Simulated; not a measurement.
## Simulated STM of Al(221)

Aim: Tersoff-Hamann images and vacuum spectra of Al(221).

Program: an electronic-structure code. Level of theory: plane-wave DFT, PBE-D3(BJ), built-in PAW, in the first sound run; inputs show where later runs differ. Results are calculated unless marked as measured.

### 1. Starting point

The cell holds 14 atoms: 14 Al. Its edges and angles: a = 2.864 Å, b = 8.591 Å, c = 25.775 Å, α = 90.0°, β = 90.0°, γ = 90.0°. Vacuum lies along c.

### 2. Relaxing the slab

The structure is relaxed first, because levels and dipoles at a surface follow the positions of the outer atoms.

Contents of input.yaml:

```yaml
crystal:
  lattice:
    - [2.86378246, 0.0, 0.0]
    - [0.0, 8.59134739, 0.0]
    - [0.0, 0.0, 25.775]
  atoms:
    - { symbol: Al, position: [0.5, 0.83333333, 0.3297769156] }
    - { symbol: Al, position: [0.0, 0.11111111, 0.3559650824] }
    - { symbol: Al, position: [0.5, 0.38888889, 0.3821532493] }
    - { symbol: Al, position: [0.0, 0.66666667, 0.4083414161] }
    - { symbol: Al, position: [0.5, 0.94444444, 0.4345295829] }
    - { symbol: Al, position: [0.0, 0.22222222, 0.4607177498] }
    - { symbol: Al, position: [0.5, 0.5, 0.4869059166] }
    - { symbol: Al, position: [0.0, 0.77777778, 0.5130940834] }
    - { symbol: Al, position: [0.5, 0.05555556, 0.5392822502] }
    - { symbol: Al, position: [0.0, 0.33333333, 0.5654704171] }
    - { symbol: Al, position: [0.5, 0.61111111, 0.5916585839] }
    - { symbol: Al, position: [0.0, 0.88888889, 0.6178467507] }
    - { symbol: Al, position: [0.5, 0.16666667, 0.6440349176] }
    - { symbol: Al, position: [0.0, 0.44444444, 0.6702230844] }
kpoints:
  mp_grid: { grid: [10, 4, 1] }
hamiltonian:
  xc: pbe
  dispersion: d3bj
scf:
  occupations: { method: fermi_dirac, width: 0.1 }
  convergence: { dr2_threshold: 1.0e-08 }
efield:
  axis: 3
  dipole_correction: true
  ramp_position: 0.97
  ramp_width: 0.06
relax:
  f_tol: 0.015
  max_steps: 90
  constraints: [{ sites: [0, 1, 2, 3] }]
output:
  write_potential: true
  write_density: true
  volumetric_format: npy
```

On the command line:

```console
dft run input.yaml --threads 2 --pin off --max-ram 3072MiB --backend cpu --events-out ev --progress --plain --runs-dir out
```

Numbers of over 12 decimals in the logs are rounded to 6 here.

The log of the run:

```text
Engine: dft, aarch64-unknown-linux-gnu
Pseudopotentials: kind: paw
Pseudopotential: Al, paw, valence charge 3, recommended cutoff 420 eV (normal), Al.paw
Functional definition: PBE
  parameter kappa = 0.804
  parameter beta = 0.066725
  exchange = pbe_x(kappa = kappa, mu = beta*pi^2/3)
  correlation = pbe_c(beta = beta)
Crystal: 14 atoms, lattice volume = 634.162 Å³
Basis set: ecut = 420 eV, 12435 PW (Γ), exchange–correlation on 40×120×360 points (8 copies of the dense FFT grid, shifted against one another)
Bands: 35, of which v1, the nominal top of the filled ones, is band 21 counted from 1 (20 counted from 0)
Symmetry: 2 space group operations
k-points: 18 of 40 (time reversal used)
Non-local potential: Al, projectors of the file, l = 0: 2, l = 1: 2, l = 2: 1
PAW form: soft (Blöchl's): semilocal exchange-correlation on the pseudo side does not see the compensation charge
PAW one-centre angular grid: Al, 110 points (default); XC on 64 Gauss nodes
Initial density: superposition of atomic densities (neutral atoms: chi_scale 0, normalization atom), corrected by the library's trained network
Initial wavefunctions: pseudopotential atomic-orbital guess
Functional: x = pbe(κ = 0.804, μ = 0.219515), c = pbe(β = 0.066725)
SCF iter   1: F=—  HF=-7525.711512 eV  |F-HF|=—  |Δ(HF+E_count)|=         —  Δρ=1.37e-3  dr2=1.06e-1  ethr=1.77e-3  p=-0.000 e·Å  D=-3.45e-10 V/Å  ΔV_dip=0.00 eV  dr2_dipole=3.74e-8  V_vac-E_F(+/−)=3.97/3.97 eV  ⟨swp⟩=13.3  Hψ=4506  notcnv=0  defer=4
efield: sawtooth ramp at fractional position 0.9700 (set: `efield.ramp_position`, or a place that a band, a saddle search or an elastic batch's reference lends), width 0.0600; the density the first Hamiltonian is built on has a dipole p = -0.000 e·Å; the dipole correction subtracts the counter field D = -3.45e-10 V/Å, which shifts the + side's vacuum level by +0.00 eV against the − side's; the planar-averaged density in the ramp window peaks in size at 4.0e-6 e/Å³
preconditioner: auto → LDOS  [metal: Δε(μ)=0.032 eV  Ē_g=6.228 eV  σ=0.100 eV  W_gap=0.08  n_scr=54 (ndim 8)  ℏωp=9.6 eV  f_vac=0.514  D(μ)=5.09/eV (n_scr^D=22)  β→1.0]
SCF iter   2: F=—  HF=-7525.705623 eV  |F-HF|=—  |Δ(HF+E_count)|=   5.89e-3  Δρ=4.41e-4  dr2=9.55e-3  ethr=2.52e-4  p=-0.000 e·Å  D=-9.30e-7 V/Å  ΔV_dip=0.00 eV  dr2_dipole=2.40e-8  V_vac-E_F(+/−)=4.02/4.02 eV  ⟨swp⟩=2.3  Hψ=904  notcnv=0  defer=15
SCF iter   3: F=—  HF=-7525.705371 eV  |F-HF|=—  |Δ(HF+E_count)|=   2.52e-4  Δρ=9.48e-5  dr2=2.59e-4  ethr=2.27e-5  p=0.000 e·Å  D=1.90e-6 V/Å  ΔV_dip=-0.00 eV  dr2_dipole=8.68e-9  V_vac-E_F(+/−)=4.03/4.03 eV  ⟨swp⟩=2.7  Hψ=1020  notcnv=0  defer=15
SCF iter   4: F=—  HF=-7525.705412 eV  |F-HF|=—  |Δ(HF+E_count)|=   4.14e-5  Δρ=2.13e-5  dr2=5.29e-6  ethr=6.16e-7  p=0.000 e·Å  D=7.39e-7 V/Å  ΔV_dip=-0.00 eV  dr2_dipole=1.37e-9  V_vac-E_F(+/−)=4.03/4.03 eV  ⟨swp⟩=2.6  Hψ=1024  notcnv=0  defer=15
SCF iter   5: F=—  HF=-7525.705762 eV  |F-HF|=—  |Δ(HF+E_count)|=   3.50e-4  Δρ=7.51e-6  dr2=8.17e-7  ethr=1.26e-8  p=-0.000 e·Å  D=-1.57e-7 V/Å  ΔV_dip=0.00 eV  dr2_dipole=3.12e-10  V_vac-E_F(+/−)=4.03/4.03 eV  ⟨swp⟩=2.9  Hψ=1280  notcnv=0  defer=15
SCF iter   6: F=—  HF=-7525.705763 eV  |F-HF|=—  |Δ(HF+E_count)|=   7.09e-7  Δρ=1.54e-6  dr2=4.72e-8  ethr=1.95e-9  p=0.000 e·Å  D=1.31e-7 V/Å  ΔV_dip=-0.00 eV  dr2_dipole=5.77e-13  V_vac-E_F(+/−)=4.03/4.03 eV  ⟨swp⟩=2.2  Hψ=965  notcnv=0  defer=15
SCF iter   7: F=-7525.705763 eV  HF=-7525.705763 eV  |F-HF|=6.32e-9  |Δ(HF+E_count)|=   6.24e-8  Δρ=3.80e-7  dr2=1.75e-9  ethr=2.38e-11  p=-0.000 e·Å  D=-2.16e-8 V/Å  ΔV_dip=0.00 eV  dr2_dipole=3.76e-12  V_vac-E_F(+/−)=4.03/4.03 eV  ⟨swp⟩=10.6  Hψ=4308  notcnv=0
SCF 1 converged in 7 iterations: F = -7525.705763 eV  dr2 = 1.75e-9
  greatest PAW one-centre occupation: 0.488 electrons in one spin orbital (limit 2), on the Al atom at site 0 (counted from 0), in its partial waves of l = 0
relax step   1: F+E_penalty+E_count = -7525.70576271 eV  Δ(F+E_penalty+E_count) = +0.000e0 eV  max|allowed force component| = 2.688e-1 eV/Å  Δτ_max = 0.0000 Å  (7 SCF iters, accepted)
Initial density: handed on by an earlier stage of this run
Initial wavefunctions: those handed on with the density
iter 1 solved again at ethr=3.96e-4 eV; its pass at ethr=3.10e-3 eV (dr2=1.66e-1 eV) is discarded
SCF iter   1: F=—  HF=-7525.799061 eV  |F-HF|=—  |Δ(HF+E_count)|=         —  Δρ=2.15e-3  dr2=1.78e-1  ethr=3.96e-4  p=-0.000 e·Å  D=-2.25e-8 V/Å  ΔV_dip=0.00 eV  dr2_dipole=9.44e-3  V_vac-E_F(+/−)=4.05/4.05 eV  ⟨swp⟩=1.4  Hψ=2979  notcnv=0  defer=13
efield: sawtooth ramp at fractional position 0.9700 (set: `efield.ramp_position`, or a place that a band, a saddle search or an elastic batch's reference lends), width 0.0600; the density the first Hamiltonian is built on has a dipole p = -0.000 e·Å; the dipole correction subtracts the counter field D = -2.25e-8 V/Å, which shifts the + side's vacuum level by +0.00 eV against the − side's; the planar-averaged density in the ramp window peaks in size at 5.7e-8 e/Å³
preconditioner: auto → LDOS  [metal: Δε(μ)=0.060 eV  Ē_g=6.294 eV  σ=0.100 eV  W_gap=0.15  n_scr=54 (ndim 8)  ℏωp=9.6 eV  f_vac=0.521  D(μ)=4.83/eV (n_scr^D=22)  β→1.0]
SCF iter   2: F=—  HF=-7525.782585 eV  |F-HF|=—  |Δ(HF+E_count)|=   1.65e-2  Δρ=6.74e-4  dr2=1.87e-2  ethr=3.96e-4  p=0.007 e·Å  D=1.95e-3 V/Å  ΔV_dip=-0.05 eV  dr2_dipole=2.94e-4  V_vac-E_F(+/−)=3.97/4.03 eV  ⟨swp⟩=2.7  Hψ=920  notcnv=0  defer=13
SCF iter   3: F=—  HF=-7525.781238 eV  |F-HF|=—  |Δ(HF+E_count)|=   1.35e-3  Δρ=1.71e-4  dr2=1.59e-3  ethr=4.45e-5  p=0.001 e·Å  D=4.00e-4 V/Å  ΔV_dip=-0.01 eV  dr2_dipole=3.73e-5  V_vac-E_F(+/−)=4.02/4.03 eV  ⟨swp⟩=2.3  Hψ=891  notcnv=0  defer=13
SCF iter   4: F=—  HF=-7525.781151 eV  |F-HF|=—  |Δ(HF+E_count)|=   8.76e-5  Δρ=3.78e-5  dr2=5.40e-5  ethr=3.79e-6  p=0.001 e·Å  D=4.06e-4 V/Å  ΔV_dip=-0.01 eV  dr2_dipole=1.28e-7  V_vac-E_F(+/−)=4.01/4.03 eV  ⟨swp⟩=2.1  Hψ=851  notcnv=0  defer=13
SCF iter   5: F=—  HF=-7525.781512 eV  |F-HF|=—  |Δ(HF+E_count)|=   3.61e-4  Δρ=1.01e-5  dr2=1.35e-6  ethr=1.29e-7  p=0.001 e·Å  D=3.59e-4 V/Å  ΔV_dip=-0.01 eV  dr2_dipole=2.25e-7  V_vac-E_F(+/−)=4.01/4.02 eV  ⟨swp⟩=2.6  Hψ=1037  notcnv=0  defer=13
SCF iter   6: F=—  HF=-7525.781495 eV  |F-HF|=—  |Δ(HF+E_count)|=   1.62e-5  Δρ=2.45e-6  dr2=1.33e-7  ethr=3.22e-9  p=0.001 e·Å  D=3.14e-4 V/Å  ΔV_dip=-0.01 eV  dr2_dipole=7.40e-10  V_vac-E_F(+/−)=4.02/4.02 eV  ⟨swp⟩=2.8  Hψ=1223  notcnv=0  defer=15
[...]
SCF iter   5: F=—  HF=-7525.789288 eV  |F-HF|=—  |Δ(HF+E_count)|=   3.15e-4  Δρ=5.74e-6  dr2=6.60e-7  ethr=2.58e-8  p=0.002 e·Å  D=6.76e-4 V/Å  ΔV_dip=-0.02 eV  dr2_dipole=1.33e-8  V_vac-E_F(+/−)=4.01/4.02 eV  ⟨swp⟩=2.7  Hψ=1087  notcnv=0  defer=17
SCF iter   6: F=—  HF=-7525.789269 eV  |F-HF|=—  |Δ(HF+E_count)|=   1.90e-5  Δρ=1.62e-6  dr2=6.44e-8  ethr=1.57e-9  p=0.002 e·Å  D=6.74e-4 V/Å  ΔV_dip=-0.02 eV  dr2_dipole=1.04e-8  V_vac-E_F(+/−)=4.01/4.02 eV  ⟨swp⟩=2.7  Hψ=1091  notcnv=0  defer=17
SCF iter   7: F=-7525.789269 eV  HF=-7525.789269 eV  |F-HF|=8.44e-9  |Δ(HF+E_count)|=   3.97e-8  Δρ=3.50e-7  dr2=1.83e-9  ethr=2.38e-11  p=0.002 e·Å  D=6.68e-4 V/Å  ΔV_dip=-0.02 eV  dr2_dipole=1.08e-11  V_vac-E_F(+/−)=4.01/4.02 eV  ⟨swp⟩=10.4  Hψ=4276  notcnv=0
SCF 3 converged in 7 iterations: F = -7525.789269 eV  dr2 = 1.83e-9
relax step   3: F+E_penalty+E_count = -7525.78926891 eV  Δ(F+E_penalty+E_count) = -7.774e-3 eV  max|allowed force component| = 2.576e-2 eV/Å  Δτ_max = 0.0645 Å  (7 SCF iters, accepted)
SCF iter   1: F=—  HF=-7525.789466 eV  |F-HF|=—  |Δ(HF+E_count)|=         —  Δρ=2.02e-4  dr2=1.47e-3  ethr=5.54e-5  p=0.002 e·Å  D=6.68e-4 V/Å  ΔV_dip=-0.02 eV  dr2_dipole=4.18e-4  V_vac-E_F(+/−)=4.01/4.02 eV  ⟨swp⟩=2.2  Hψ=1484  notcnv=0  defer=17
efield: sawtooth ramp at fractional position 0.9700 (set: `efield.ramp_position`, or a place that a band, a saddle search or an elastic batch's reference lends), width 0.0600; the density the first Hamiltonian is built on has a dipole p = 0.002 e·Å; the dipole correction subtracts the counter field D = 6.68e-4 V/Å, which shifts the + side's vacuum level by -0.02 eV against the − side's; the planar-averaged density in the ramp window peaks in size at 5.9e-8 e/Å³
preconditioner: auto → LDOS  [metal: Δε(μ)=0.033 eV  Ē_g=6.295 eV  σ=0.100 eV  W_gap=0.08  n_scr=54 (ndim 8)  ℏωp=9.6 eV  f_vac=0.522  D(μ)=4.87/eV (n_scr^D=22)  β→1.0]
SCF iter   2: F=—  HF=-7525.789330 eV  |F-HF|=—  |Δ(HF+E_count)|=   1.36e-4  Δρ=5.52e-5  dr2=8.67e-5  ethr=3.49e-6  p=0.002 e·Å  D=5.59e-4 V/Å  ΔV_dip=-0.01 eV  dr2_dipole=5.97e-6  V_vac-E_F(+/−)=4.01/4.02 eV  ⟨swp⟩=2.2  Hψ=1061  notcnv=0  defer=17
SCF iter   3: F=—  HF=-7525.789631 eV  |F-HF|=—  |Δ(HF+E_count)|=   3.01e-4  Δρ=1.87e-5  dr2=1.07e-5  ethr=2.06e-7  p=0.002 e·Å  D=6.11e-4 V/Å  ΔV_dip=-0.02 eV  dr2_dipole=4.44e-7  V_vac-E_F(+/−)=4.01/4.02 eV  ⟨swp⟩=2.6  Hψ=951  notcnv=0  defer=17
SCF iter   4: F=—  HF=-7525.789633 eV  |F-HF|=—  |Δ(HF+E_count)|=   2.21e-6  Δρ=3.27e-6  dr2=2.77e-7  ethr=2.54e-8  p=0.002 e·Å  D=6.22e-4 V/Å  ΔV_dip=-0.02 eV  dr2_dipole=2.37e-8  V_vac-E_F(+/−)=4.01/4.02 eV  ⟨swp⟩=2.4  Hψ=1014  notcnv=0  defer=17
SCF iter   5: F=—  HF=-7525.789614 eV  |F-HF|=—  |Δ(HF+E_count)|=   1.89e-5  Δρ=1.04e-6  dr2=2.17e-8  ethr=6.59e-10  p=0.002 e·Å  D=6.31e-4 V/Å  ΔV_dip=-0.02 eV  dr2_dipole=7.72e-10  V_vac-E_F(+/−)=4.01/4.02 eV  ⟨swp⟩=2.1  Hψ=980  notcnv=0  defer=17
SCF iter   6: F=-7525.789614 eV  HF=-7525.789614 eV  |F-HF|=2.31e-9  |Δ(HF+E_count)|=   3.06e-8  Δρ=1.93e-7  dr2=4.94e-10  ethr=2.38e-11  p=0.002 e·Å  D=6.34e-4 V/Å  ΔV_dip=-0.02 eV  dr2_dipole=8.15e-11  V_vac-E_F(+/−)=4.01/4.02 eV  ⟨swp⟩=10.1  Hψ=4110  notcnv=0
SCF 4 converged in 6 iterations: F = -7525.789614 eV  dr2 = 4.94e-10
relax step   4: F+E_penalty+E_count = -7525.78961420 eV  Δ(F+E_penalty+E_count) = -3.453e-4 eV  max|allowed force component| = 2.747e-3 eV/Å  Δτ_max = 0.0122 Å  (6 SCF iters, accepted)
NSCF: frozen V_eff on 18 k-points
the band table was solved once a step of the walk had ended and its energy, with any forces and stress, was formed, with the checks that follow a solve (4231 applications of the Hamiltonian). They found nothing against the state; the energy, forces and stress were not computed again (output.eigenvalues in the input reference)
WARN: The output density's exchange-correlation potential varies sharply where the density is thin. Do not read a vacuum level from v_tot or v_xc, or from such a field of the output density. On a cell that repeats whose density bears no net charge and no dipole along the vacuum's axis use v_es (v_loc + v_h of the components); under efield.dipole_correction with no amplitude use v_es + v_field, which holds any externa [...]
SCF converged after 6 iterations
Free energy (F): -7525.789614 eV
Harris-Foulkes:  -7525.789614 eV  (|F-HF|=2.31e-9)
Internal energy: -7525.619350 eV  (E = F + TS)
E sigma→0 (E₀):  -7525.704482 eV
Entropy (-TS):   -0.170264 eV (-12.162 meV/atom)
Fermi energy:    0.398399 eV
Dipole field:    D = 0.000641 V/Å  (p = 0.002247 e·Å, saw-weighted, corrected)
Work function:   Φ+ = 4.0056 eV   Φ− = 4.0222 eV
Levels:          The Fermi level and band energies are counted from a zero that moves with the ramp; work functions are not
--- Per-component energies (eV) ---
  E_band       = -160.135813
  E_kinetic    = 307.384583
  E_local      = -11152.862585  (includes V_loc(G=0)·N_el)
  E_nonlocal   = 147.008810
  E_hartree    = 5492.643420
  E_xc         = -549.151378
  E_vxc        = -395.697737  (∫ρ·V_xc dr)
  E_paw        = -6542.635629  (= ΣΔE_a)
  E_vpaw       = -51.257113  (= ΣTr[D̂ρ^β])
  E_aug_tail   = -0.000030  (compensation charges beyond the density's cutoff)
  E_efield     = 0.000001  (sawtooth field / dipole correction)
  E_vefield    = 0.002142  (∫n·V_field dr)
  E_ewald      = 4775.545991
  E_disp       = -3.552533  (pairwise vdW)
  E_smearing   = -0.170264  (= −TS)
  E_closure    = -0.000000  (closes the sum)
  Σ components = -7525.789614   (vs F -7525.789614, Δ=0.00e0)
--- Forces (eV/Å), atoms counted from 1 ---
  atom   1  Al     0.00000000     0.06334480     0.20847038
  atom   2  Al     0.00000000     0.06967289     0.04738298
  atom   3  Al     0.00000000     0.03139815    -0.00915051
  atom   4  Al     0.00000000    -0.17049086    -0.25106334
  atom   5  Al     0.00000000    -0.00164050    -0.00018094
  atom   6  Al     0.00000000     0.00146946    -0.00062362
  atom   7  Al     0.00000000     0.00092665     0.00189940
  atom   8  Al     0.00000000    -0.00120260     0.00112895
  atom   9  Al     0.00000000    -0.00040666     0.00053096
  atom  10  Al     0.00000000     0.00274699     0.00027271
  atom  11  Al     0.00000000    -0.00014120    -0.00063724
  atom  12  Al     0.00000000     0.00234074     0.00042402
  atom  13  Al     0.00000000     0.00146468     0.00123269
  atom  14  Al     0.00000000     0.00051827     0.00031365
  max |Σ_I F_I| component: 8.21e-7 eV/Å
--- Band table (eV; the first three rows and the last of 18) ---
  k-point 0: bands = [... 17 lower, -1.1296, -0.8505, 0.0338, 0.3965, 0.5062, 0.5825, 1.2469, 2.2500, ... 10 higher]
  k-point 1: bands = [... 17 lower, -0.8430, -0.5658, 0.0928, 0.4287, 0.7661, 1.0675, 1.4630, 2.3106, ... 10 higher]
  k-point 2: bands = [... 17 lower, -0.8837, -0.6379, 0.1282, 1.2880, 1.3574, 1.4677, 2.1182, 2.2371, ... 10 higher]
  k-point 17: bands = [... 17 lower, -1.1320, -0.8802, -0.8612, -0.6386, -0.6009, -0.0209, 0.0309, 0.9700, ... 10 higher]
--- Relaxed structure (4 steps of the walk, 4 accepted, 0 SCFs on fresh bases) ---
  F+E_penalty+E_count = -7525.78961420 eV   max|allowed force component| = 2.747e-3 eV/Å
  atoms:
    - { symbol: Al, position: [0.5, 0.833333, 0.3297769156] }
    - { symbol: Al, position: [0.0, 0.111111, 0.355965] }
    - { symbol: Al, position: [0.5, 0.38888889, 0.3821532493] }
    - { symbol: Al, position: [0.0, 0.66666667, 0.4083414161] }
    - { symbol: Al, position: [0.5, 0.942697, 0.433399] }
    - { symbol: Al, position: [0.0, 0.221656, 0.458679] }
    - { symbol: Al, position: [0.5, 0.503314, 0.485429] }
    - { symbol: Al, position: [0.0, 0.781089, 0.510107] }
    - { symbol: Al, position: [0.5, 0.060272, 0.534266] }
    - { symbol: Al, position: [0.0, 0.340203, 0.559389] }
    - { symbol: Al, position: [0.5, 0.622236, 0.589551] }
    - { symbol: Al, position: [0.0, 0.894856, 0.612602] }
    - { symbol: Al, position: [0.5, 0.165769, 0.636175] }
    - { symbol: Al, position: [0.0, 0.438120, 0.660981] }
```

Elapsed: 74 s, on 2 threads of Arm Neoverse V2, shared host; peak memory 0.82 GiB; 2.4 min of CPU time.

The steps of the relaxation:

| step | energy less that of the first step (eV) | largest force component (eV/Å) |
| --- | --- | --- |
| 1 | 0.0000 | 0.2688 |
| 2 | -0.0757 | 0.0907 |
| 3 | -0.0835 | 0.0258 |
| 4 | -0.0839 | 0.0027 |

Forces are held to the 2 operations that the run works with; a distortion that breaks them can't arise in this run.

The atoms that moved most (Å):

| atom | dx | dy | dz | length |
| --- | --- | --- | --- | --- |
| Al14 | 0.000 | -0.054 | -0.238 | 0.244 |
| Al13 | 0.000 | -0.008 | -0.203 | 0.203 |
| Al10 | 0.000 | 0.059 | -0.157 | 0.167 |
| Al12 | 0.000 | 0.051 | -0.135 | 0.145 |
| Al9 | 0.000 | 0.041 | -0.129 | 0.136 |
| Al11 | 0.000 | 0.096 | -0.054 | 0.110 |
| Al8 | 0.000 | 0.028 | -0.077 | 0.082 |
| Al6 | 0.000 | -0.005 | -0.053 | 0.053 |

The relaxed structure:

```cif
data_structure
_symmetry_space_group_name_H-M 'P 1'
_symmetry_Int_Tables_number 1
_cell_length_a 2.8638
_cell_length_b 8.5913
_cell_length_c 25.7750
_cell_angle_alpha 90.000
_cell_angle_beta 90.000
_cell_angle_gamma 90.000
_cell_volume 634.16
loop_
_atom_site_label
_atom_site_type_symbol
_atom_site_fract_x
_atom_site_fract_y
_atom_site_fract_z
_atom_site_occupancy
Al1 Al 0.50000 0.83333 0.32978 1
Al2 Al 0.00000 0.11111 0.35597 1
Al3 Al 0.50000 0.38889 0.38215 1
Al4 Al 0.00000 0.66667 0.40834 1
Al5 Al 0.50000 0.94270 0.43340 1
Al6 Al 0.00000 0.22166 0.45868 1
Al7 Al 0.50000 0.50331 0.48543 1
Al8 Al 0.00000 0.78109 0.51011 1
Al9 Al 0.50000 0.06027 0.53427 1
Al10 Al 0.00000 0.34020 0.55939 1
Al11 Al 0.50000 0.62224 0.58955 1
Al12 Al 0.00000 0.89486 0.61260 1
Al13 Al 0.50000 0.16577 0.63618 1
Al14 Al 0.00000 0.43812 0.66098 1
```

Numbers from this step:

```
energy at zero smearing   : -7525.7045 eV
work function, upper face : 4.006 eV
dipole along the normal   : 0.002247 e·Å
```

The relaxation took 4 steps and lowered the energy by 0.084 eV; the largest force on the free atoms ends at 0.0027 eV/Å.

The work function of the upper face is 4.01 eV.

(Part 1 of 4 ends here.)

[Logs are printed without paths, hosts, clocks, repeated set-up lines and the standing remarks that a program may print on its own settings, such as how far it seeks lower states.]

[Hosts, paths, dates, database ids (printed as entryN), source tags and the programs' standing remarks are cut or masked in the printed files.]
